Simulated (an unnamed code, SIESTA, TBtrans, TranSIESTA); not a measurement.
# two K(100) faces with their outer planes 3.3 Å apart: electron transport, part 3 of 5

Which level of theory is enough for the transmission of two K(100) faces with their outer planes 3.3 Å apart? The current runs along the third cell vector; the first and last atoms are layers of the leads.

SIESTA 5.4.2, TranSIESTA 5.4.2, TBtrans 5.4.2 and the unnamed code; PBE, numerical atomic orbitals (DZP), PseudoDojo norm-conserving files converted to PSML; other levels are named step by step (the session's first sound run).

So far, transmission at the Fermi level: step 4 (transmission at zero bias, case PBE, DZP) 1.11; step 5 (unnamed code, PBE, case plane waves) 1.10. Also open channels of the lead: step 4 1.21.

### 6. Self-consistent junction, 0 V, case basis SZ

This step: PBE, numerical atomic orbitals (SZ), PseudoDojo norm-conserving files converted to PSML; open system by non-equilibrium Green functions (TranSIESTA 5.4.2).

Changed here: basis SZ. A smaller basis is cheaper as a rule and a larger one more complete; the conductance shows what that is worth. The electrode was run again at this level first.

The input, DEV.fdf:

```
SystemLabel DEV
NumberOfAtoms 12
NumberOfSpecies 1
%block ChemicalSpeciesLabel
  1 19 K
%endblock ChemicalSpeciesLabel
LatticeConstant 1.0 Ang
%block LatticeVectors
  5.280000 0.000000 0.000000
  0.000000 5.280000 0.000000
  0.000000 0.000000 32.340000
%endblock LatticeVectors
AtomicCoordinatesFormat Ang
%block AtomicCoordinatesAndAtomicSpecies
  0.000000 0.000000 1.320000 1
  2.640000 2.640000 3.960000 1
  0.000000 0.000000 6.600000 1
  2.640000 2.640000 9.240000 1
  0.000000 0.000000 11.880000 1
  2.640000 2.640000 14.520000 1
  0.000000 0.000000 17.820000 1
  2.640000 2.640000 20.460000 1
  0.000000 0.000000 23.100000 1
  2.640000 2.640000 25.740000 1
  0.000000 0.000000 28.380000 1
  2.640000 2.640000 31.020000 1
%endblock AtomicCoordinatesAndAtomicSpecies
XC.Functional GGA
XC.Authors PBE
PAO.BasisSize SZ
PAO.EnergyShift 0.01 Ry
PAO.SplitNorm 0.15
Mesh.Cutoff 300 Ry
ElectronicTemperature 300 K
Spin non-polarized
MaxSCFIterations 200
SCF.MustConverge true
SCF.DM.Tolerance 0.002
SCF.H.Tolerance 0.03 eV
TS.SCF.DM.Tolerance 0.0001
TS.SCF.H.Tolerance 2.205e-04 Ry
SCF.Mixer.Method Pulay
SCF.Mixer.Weight 0.05
SCF.Mixer.History 10
WriteMullikenPop 1
%block kgrid.MonkhorstPack
  6 0 0 0.0
  0 6 0 0.0
  0 0 2 0.0
%endblock kgrid.MonkhorstPack
%block TS.Elecs
  Left
  Right
%endblock TS.Elecs
%block TS.Elec.Left
  HS ELEC.TSHS
  DM-init bulk
  chemical-potential Left
  semi-inf-direction -A3
  electrode-position 1
  bulk true
  Eta 0.0001 eV
  Out-of-core true
  tbt.Out-of-core false
%endblock TS.Elec.Left
%block TS.Elec.Right
  HS ELEC.TSHS
  DM-init bulk
  chemical-potential Right
  semi-inf-direction +A3
  electrode-position end -1
  bulk true
  Eta 0.0001 eV
  Out-of-core true
  tbt.Out-of-core false
%endblock TS.Elec.Right
%block TS.ChemPots
  Left
  Right
%endblock TS.ChemPots
%block TS.ChemPot.Left
  mu V/2
  contour.eq
    begin
      C-Left
      T-Left
    end
%endblock TS.ChemPot.Left
%block TS.Contour.C-Left
  part circle
  from -60.0 eV + V/2 to -10 kT + V/2
  points 40
  method g-legendre
%endblock TS.Contour.C-Left
%block TS.Contour.T-Left
  part tail
  from prev to inf
  points 10
  method g-fermi
%endblock TS.Contour.T-Left
%block TS.ChemPot.Right
  mu -V/2
  contour.eq
    begin
      C-Right
      T-Right
    end
%endblock TS.ChemPot.Right
%block TS.Contour.C-Right
  part circle
  from -60.0 eV - V/2 to -10 kT - V/2
  points 40
  method g-legendre
%endblock TS.Contour.C-Right
%block TS.Contour.T-Right
  part tail
  from prev to inf
  points 10
  method g-fermi
%endblock TS.Contour.T-Right
TS.Elecs.Neglect.Principal true
TS.Contours.Eq.Pole 2.5 eV
%block TS.Contours.nEq
  neq
%endblock TS.Contours.nEq
%block TS.Contour.nEq.neq
  part line
  from -|V|/2 - 5 kT to |V|/2 + 5 kT
  delta 0.02 eV
  method mid-rule
%endblock TS.Contour.nEq.neq
Diag.ParallelOverK true
SaveElectrostaticPotential true
DM.UseSaveDM true
SolutionMethod transiesta
TS.Voltage 0 eV
TS.SCF.dQ.Converge false
TS.Contours.nEq.Eta 0.005 eV
```

Launch:

```console
OMP_NUM_THREADS=1 mpirun -n 4 siesta DEV.fdf > sz.scf0.out
```

Log:

```text
[...]
initatomlists: Number of atoms, orbitals, and projectors:     12    60   216
siesta: k-grid: Number of k-points = 46
ts: Voltage                                         =    0.0000 Volts
Attempting to read DM, EDM from TSDE file... Failed...
Attempting to read DM from file... Failed...
InitMesh: MESH = 60 x 60 x 360 = 1296000
[...]
iscf     Eharris(eV)        E_KS(eV)     FreeEng(eV)     dDmax    Ef(eV) dHmax(eV)
[...]
ts-scf:    6   -13027.267757   -13027.265310   -13027.265310  0.000698 -2.136841  0.069718
[...]
ts-scf:    8   -13027.273777   -13027.271607   -13027.271607  0.000502 -2.136841  0.000120
ts-q:    35.844    35.826     0.166    35.826     0.166  0.175E-02
ts-scf:    9   -13027.271628   -13027.271617   -13027.271617  0.000004 -2.136841  0.000022
[...]
SCF Convergence by DM+H criterion
max |DM_out - DM_in|         :     0.0000036895
max |H_out - H_in|      (eV) :     0.0000220965
     Q(TS) - Q(dev)          :     0.0017471008
SCF cycle converged after 9 iterations
Total charge                  [Q]  :    108.00175
Excess charge                [dQ]  :  1.74710E-03
siesta:         Total =   -9797.785465
siesta:         Fermi =      -2.136841
Job completed
```

The open region is not held to a fixed charge; it ends 0.0018 electron over neutrality, which is small.

### 7. T(E) at 0 V, case basis SZ

This step: PBE, numerical atomic orbitals (SZ), PseudoDojo norm-conserving files converted to PSML; open system by non-equilibrium Green functions (TBtrans 5.4.2).

The input, TBT.fdf:

```
TS.Voltage 0 eV
%block TBT.k
  10 0 0 0.0
  0 10 0 0.0
  0 0 1 0.0
%endblock TBT.k
%block TBT.Contour.line
  from -1.02 eV to 1.02 eV
  delta 0.04 eV
  method mid-rule
%endblock TBT.Contour.line
TBT.T.Bulk true
TBT.DOS.Gf true
TBT.T.Eig 0
TBT.Elecs.Eta 0.0001 eV
%include DEV.fdf
```

Launch:

```console
OMP_NUM_THREADS=1 mpirun -n 4 tbtrans TBT.fdf > sz.tbt0.out
```

Log:

```text
[set-up: chosen lines alone; mixer, timer, moment and ruler lines and repeats of a warning are left out throughout]
                           *  WELCOME TO TBtrans  *
reinit: Reading from file TBT.fdf
reinit: System Label: DEV
tbt: Number of transport k-points = 52
tbt: Electronic temperature (reference)             =  300.0000 K
tbt: No applied bias
tbt:           >> Electrodes <<
tbt: >> Left
tbt:   Chemical shift                               =    0.000000 eV
tbt:   Electronic temperature                       =  300.000000 K
[...]
tbt:   Chemical shift                               =    0.000000 eV
tbt:   Electronic temperature                       =  300.000000 K
tbt:   Electrode self-energy imaginary Eta          =  0.1000E-03 eV
ts:              >> TBtrans contour <<
 Left principal cell is perfect!
 Right principal cell is perfect!
Region (4): [A]-device
  [ 5 -- 8 ]
  [ 1 -- 4 ]
  [ 5 -- 8 ]
  [ 9 -- 12 ]
  [ 5 -- 8 ]
Region (2): [TRI] device region
tbt: Estimated file size of DEV.TBT.nc: 656.938 kB
[...]
Currents (ensure entire Fermi function window):
Left -> Right, V [V] / I [A]:  0.00000     V /  0.00000     A
Left -> Right, V [V] / P [W]:  0.00000     V /  0.00000     W
```

One spin. Table of transmission by energy, zero at the Fermi level:

```
energy (eV)  transmission
     -1.000         0.712
     -0.920         0.775
     -0.880         0.790
     -0.800         0.809
     -0.720         0.851
     -0.640         0.878
     -0.600         0.886
     -0.520         0.898
     -0.440         0.928
     -0.360         0.943
     -0.320         0.973
     -0.240          1.01
     -0.160          1.05
     -0.120          1.06
     -0.040          1.09
      0.000          1.09
      0.040          1.10
      0.120          1.14
      0.160          1.17
      0.240          1.20
      0.280          1.20
      0.320          1.19
      0.360          1.19
      0.440          1.15
      0.520          1.12
      0.600          1.13
      0.640          1.08
      0.720          1.03
      0.800         0.975
      0.880         0.977
      0.920         0.977
      1.000         0.939
```

The conductance is 1.09 G0, 1.3 % under that of the case PBE, DZP. Per area that is a resistance of 0.00329 Ω µm², or 0.321 fΩ m² once the contact resistance of the lead's 1.213 channels (thermal mean) is taken off.

### 8. The junction at zero bias, case basis TZP

This step: PBE, numerical atomic orbitals (TZP), PseudoDojo norm-conserving files converted to PSML; open system by non-equilibrium Green functions (TranSIESTA 5.4.2).

Changed here: basis TZP. A smaller basis is cheaper as a rule and a larger one more complete; the conductance shows what that is worth. The electrode was run again at this level first.

DEV.fdf, as its differences from that of step 6:

```diff
@@ -29,3 +29,3 @@
 XC.Authors PBE
-PAO.BasisSize SZ
+PAO.BasisSize TZP
 PAO.EnergyShift 0.01 Ry
```

Launch:

```console
OMP_NUM_THREADS=1 mpirun -n 4 siesta DEV.fdf > tzp.scf0.out
```

Log:

```text
[...]
initatomlists: Number of atoms, orbitals, and projectors:     12   120   216
siesta: k-grid: Number of k-points = 46
ts: Voltage                                         =    0.0000 Volts
Attempting to read DM, EDM from TSDE file... Failed...
Attempting to read DM from file... Failed...
InitMesh: MESH = 60 x 60 x 360 = 1296000
[...]
iscf     Eharris(eV)        E_KS(eV)     FreeEng(eV)     dDmax    Ef(eV) dHmax(eV)
[...]
ts-scf:   11   -12938.480296   -12938.478499   -12938.478499  0.000061 -2.736601  0.003973
[...]
ts-scf:   13   -12938.512561   -12938.496379   -12938.496379  0.000494 -2.736601  0.003475
ts-q:    35.672    35.667     0.331    35.667     0.331  0.150E-02
ts-scf:   14   -12938.493760   -12938.495078   -12938.495078  0.000051 -2.736601  0.000751
[...]
SCF Convergence by DM+H criterion
max |DM_out - DM_in|         :     0.0000512807
max |H_out - H_in|      (eV) :     0.0007509623
     Q(TS) - Q(dev)          :     0.0014957808
SCF cycle converged after 14 iterations
Total charge                  [Q]  :    108.00150
Excess charge                [dQ]  :  1.49578E-03
siesta:         Total =   -9805.918101
siesta:         Fermi =      -2.736601
Job completed
```

The open region is not held to a fixed charge; it ends 0.0015 electron over neutrality, which is small.

### 9. T(E) at 0 V, case basis TZP

This step: PBE, numerical atomic orbitals (TZP), PseudoDojo norm-conserving files converted to PSML; open system by non-equilibrium Green functions (TBtrans 5.4.2).

TBT.fdf is that of step 7.

Launch:

```console
OMP_NUM_THREADS=1 mpirun -n 4 tbtrans TBT.fdf > tzp.tbt0.out
```

Log:

```text
[set-up: chosen lines alone; mixer, timer, moment and ruler lines and repeats of a warning are left out throughout]
                           *  WELCOME TO TBtrans  *
reinit: Reading from file TBT.fdf
reinit: System Label: DEV
tbt: Number of transport k-points = 52
tbt: Electronic temperature (reference)             =  300.0000 K
tbt: No applied bias
tbt:           >> Electrodes <<
tbt: >> Left
tbt:   Chemical shift                               =    0.000000 eV
tbt:   Electronic temperature                       =  300.000000 K
[...]
tbt:   Chemical shift                               =    0.000000 eV
tbt:   Electronic temperature                       =  300.000000 K
tbt:   Electrode self-energy imaginary Eta          =  0.1000E-03 eV
ts:              >> TBtrans contour <<
 Left principal cell is perfect!
 Right principal cell is perfect!
Region (4): [A]-device
  [ 5 -- 8 ]
  [ 1 -- 4 ]
  [ 5 -- 8 ]
  [ 9 -- 12 ]
  [ 5 -- 8 ]
Region (2): [TRI] device region
tbt: Estimated file size of DEV.TBT.nc: 1.249 MB
[...]
Currents (ensure entire Fermi function window):
Left -> Right, V [V] / I [A]:  0.00000     V /  0.00000     A
Left -> Right, V [V] / P [W]:  0.00000     V /  0.00000     W
```

One spin. The transmission by energy, zero at the Fermi level:

```
energy (eV)  transmission
     -1.000         0.566
     -0.960         0.596
     -0.880         0.625
     -0.840         0.634
     -0.800         0.641
     -0.720         0.669
     -0.680         0.710
     -0.640         0.761
     -0.560         0.808
     -0.520         0.821
     -0.440         0.879
     -0.400         0.895
     -0.360         0.906
     -0.280         0.939
     -0.240         0.951
     -0.200         0.981
     -0.120          1.02
     -0.080          1.05
     -0.040          1.08
      0.000          1.11
      0.040          1.13
      0.080          1.14
      0.120          1.17
      0.200          1.24
      0.240          1.27
      0.280          1.29
      0.360          1.31
      0.400          1.34
      0.440          1.36
      0.520          1.39
      0.560          1.40
      0.640          1.39
      0.680          1.39
      0.720          1.42
      0.800          1.31
      0.840          1.37
      0.880          1.48
      0.960          1.52
      1.000          1.45
```

The conductance is 1.11 G0, within 0.5 % of that of the case PBE, DZP. By hand: Mott's formula S = −(π²k²T/3e) d ln T/dE has the factor 7.33 µV/K × eV at 300 K; T(−0.05 eV) = 1.074 and T(+0.05 eV) = 1.135 give a slope of 0.547 per eV and S ≈ -4.01 µV/K, against -4.05 from the full integral. Per area that is a resistance of 0.00325 Ω µm², or 0.258 fΩ m² once the contact resistance of the lead's 1.203 channels (thermal mean) is taken off.

### 10. The junction at zero bias, case basis TZP, energy shift 0.002 Ry

This step: PBE, numerical atomic orbitals (TZP), PseudoDojo norm-conserving files converted to PSML; open system by non-equilibrium Green functions (TranSIESTA 5.4.2).

Changed here: basis TZP, energy shift 0.002 Ry. A smaller basis is cheaper as a rule and a larger one more complete; the conductance shows what that is worth. The electrode was run again at this level first.

DEV.fdf, as its differences from that of step 8:

```diff
@@ -30,3 +30,3 @@
 PAO.BasisSize TZP
-PAO.EnergyShift 0.01 Ry
+PAO.EnergyShift 0.002 Ry
 PAO.SplitNorm 0.15
```

Launch:

```console
OMP_NUM_THREADS=1 mpirun -n 4 siesta DEV.fdf > long.scf0.out
```

Log:

```text
[...]
initatomlists: Number of atoms, orbitals, and projectors:     12   120   216
siesta: k-grid: Number of k-points = 46
ts: Voltage                                         =    0.0000 Volts
Attempting to read DM, EDM from TSDE file... Failed...
Attempting to read DM from file... Failed...
InitMesh: MESH = 60 x 60 x 360 = 1296000
[...]
iscf     Eharris(eV)        E_KS(eV)     FreeEng(eV)     dDmax    Ef(eV) dHmax(eV)
[...]
ts-scf:   40   -12939.726136   -12939.727998   -12939.727998  0.000346 -3.189705  0.006181
[...]
ts-scf:   42   -12939.736787   -12939.733581   -12939.733581  0.000250 -3.189705  0.000904
ts-q:    35.506    35.502     0.497    35.502     0.497  0.311E-02
ts-scf:   43   -12939.732810   -12939.733197   -12939.733197  0.000059 -3.189705  0.000972
[...]
SCF Convergence by DM+H criterion
max |DM_out - DM_in|         :     0.0000592123
max |H_out - H_in|      (eV) :     0.0009722781
     Q(TS) - Q(dev)          :     0.0031064494
SCF cycle converged after 43 iterations
Total charge                  [Q]  :    108.00311
Excess charge                [dQ]  :  3.10645E-03
siesta:         Total =   -9811.837160
siesta:         Fermi =      -3.189705
Job completed
```

The open region is not held to a fixed charge; it ends 0.0031 electron over neutrality, which is small.

### 11. T(E) at 0 V, case basis TZP, energy shift 0.002 Ry

This step: PBE, numerical atomic orbitals (TZP), PseudoDojo norm-conserving files converted to PSML; open system by non-equilibrium Green functions (TBtrans 5.4.2).

TBT.fdf is that of step 9.

Launch:

```console
OMP_NUM_THREADS=1 mpirun -n 4 tbtrans TBT.fdf > long.tbt0.out
```

Log:

```text
[set-up: chosen lines alone; mixer, timer, moment and ruler lines and repeats of a warning are left out throughout]
                           *  WELCOME TO TBtrans  *
reinit: Reading from file TBT.fdf
reinit: System Label: DEV
tbt: Number of transport k-points = 52
tbt: Electronic temperature (reference)             =  300.0000 K
tbt: No applied bias
tbt:           >> Electrodes <<
tbt: >> Left
tbt:   Chemical shift                               =    0.000000 eV
tbt:   Electronic temperature                       =  300.000000 K
[...]
tbt:   Chemical shift                               =    0.000000 eV
tbt:   Electronic temperature                       =  300.000000 K
tbt:   Electrode self-energy imaginary Eta          =  0.1000E-03 eV
ts:              >> TBtrans contour <<
 Left principal cell is perfect!
 Right principal cell is perfect!
Region (4): [A]-device
  [ 5 -- 8 ]
  [ 1 -- 4 ]
  [ 5 -- 8 ]
  [ 9 -- 12 ]
  [ 5 -- 8 ]
Region (2): [TRI] device region
tbt: Estimated file size of DEV.TBT.nc: 1.249 MB
[...]
Currents (ensure entire Fermi function window):
Left -> Right, V [V] / I [A]:  0.00000     V /  0.00000     A
Left -> Right, V [V] / P [W]:  0.00000     V /  0.00000     W
```

One spin. The transmission by energy, zero at the Fermi level:

```
energy (eV)  transmission
     -1.000         0.561
     -0.920         0.606
     -0.880         0.619
     -0.800         0.637
     -0.720         0.668
     -0.640         0.750
     -0.600         0.781
     -0.520         0.815
     -0.440         0.872
     -0.360         0.902
     -0.320         0.920
     -0.240         0.948
     -0.160          1.00
     -0.120          1.02
     -0.040          1.07
      0.000          1.10
      0.040          1.12
      0.120          1.16
      0.160          1.20
      0.240          1.27
      0.320          1.30
      0.360          1.31
      0.440          1.36
      0.520          1.39
      0.600          1.40
      0.640          1.39
      0.720          1.35
      0.800          1.38
      0.880          1.55
      0.920          1.43
      0.960          1.52
      1.000          1.46
```

The conductance is 1.10 G0, 0.85 % under that of the case PBE, DZP. By hand: Mott's formula S = −(π²k²T/3e) d ln T/dE has the factor 7.33 µV/K × eV at 300 K; T(−0.05 eV) = 1.065 and T(+0.05 eV) = 1.128 give a slope of 0.580 per eV and S ≈ -4.25 µV/K, against -4.17 from the full integral. Per area that is a resistance of 0.00327 Ω µm², or 0.282 fΩ m² once the contact resistance of the lead's 1.203 channels (thermal mean) is taken off.

### 12. The junction at zero bias, case functional LDA

This step: LDA, numerical atomic orbitals (DZP), PseudoDojo norm-conserving files converted to PSML; open system by non-equilibrium Green functions (TranSIESTA 5.4.2).

Changed here: functional LDA. The functional moves the levels of the channel against the Fermi level. The electrode was run again at this level first.

DEV.fdf, as its differences from that of step 10:

```diff
@@ -27,6 +27,6 @@
 %endblock AtomicCoordinatesAndAtomicSpecies
-XC.Functional GGA
-XC.Authors PBE
-PAO.BasisSize TZP
-PAO.EnergyShift 0.002 Ry
+XC.Functional LDA
+XC.Authors PW92
+PAO.BasisSize DZP
+PAO.EnergyShift 0.01 Ry
 PAO.SplitNorm 0.15
```

Launch:

```console
OMP_NUM_THREADS=1 mpirun -n 4 siesta DEV.fdf > lda.scf0.out
```

Log:

```text
[...]
initatomlists: Number of atoms, orbitals, and projectors:     12   108   216
siesta: k-grid: Number of k-points = 46
ts: Voltage                                         =    0.0000 Volts
Attempting to read DM, EDM from TSDE file... Failed...
Attempting to read DM from file... Failed...
InitMesh: MESH = 60 x 60 x 360 = 1296000
[...]
iscf     Eharris(eV)        E_KS(eV)     FreeEng(eV)     dDmax    Ef(eV) dHmax(eV)
[...]
ts-scf:    7   -12899.522063   -12899.655241   -12899.655241  0.002882 -2.859838  0.812030
[...]
ts-scf:    9   -12900.414528   -12900.289996   -12900.289996  0.003759 -2.859838  0.004614
ts-q:    35.679    35.674     0.324    35.674     0.324  0.178E-02
ts-scf:   10   -12900.287183   -12900.288603   -12900.288603  0.000064 -2.859838  0.001019
[...]
SCF Convergence by DM+H criterion
max |DM_out - DM_in|         :     0.0000635594
max |H_out - H_in|      (eV) :     0.0010186790
     Q(TS) - Q(dev)          :     0.0017809184
SCF cycle converged after 10 iterations
Total charge                  [Q]  :    108.00178
Excess charge                [dQ]  :  1.78092E-03
siesta:         Total =   -9761.817260
siesta:         Fermi =      -2.859838
Job completed
```

The open region is not held to a fixed charge; it ends 0.0018 electron over neutrality, which is small.

(Part 3 of 5 ends here.)

[Logs are printed without paths, hosts, clocks, repeated set-up lines and the standing remarks that a program may print on its own settings, such as how far it seeks lower states.]

[Hosts, paths, dates, database ids (printed as entryN), source tags and the programs' standing remarks are cut or masked in the printed files.]

[The hand estimate by Mott's formula is printed only where it lies within 25 % of the full integral.]
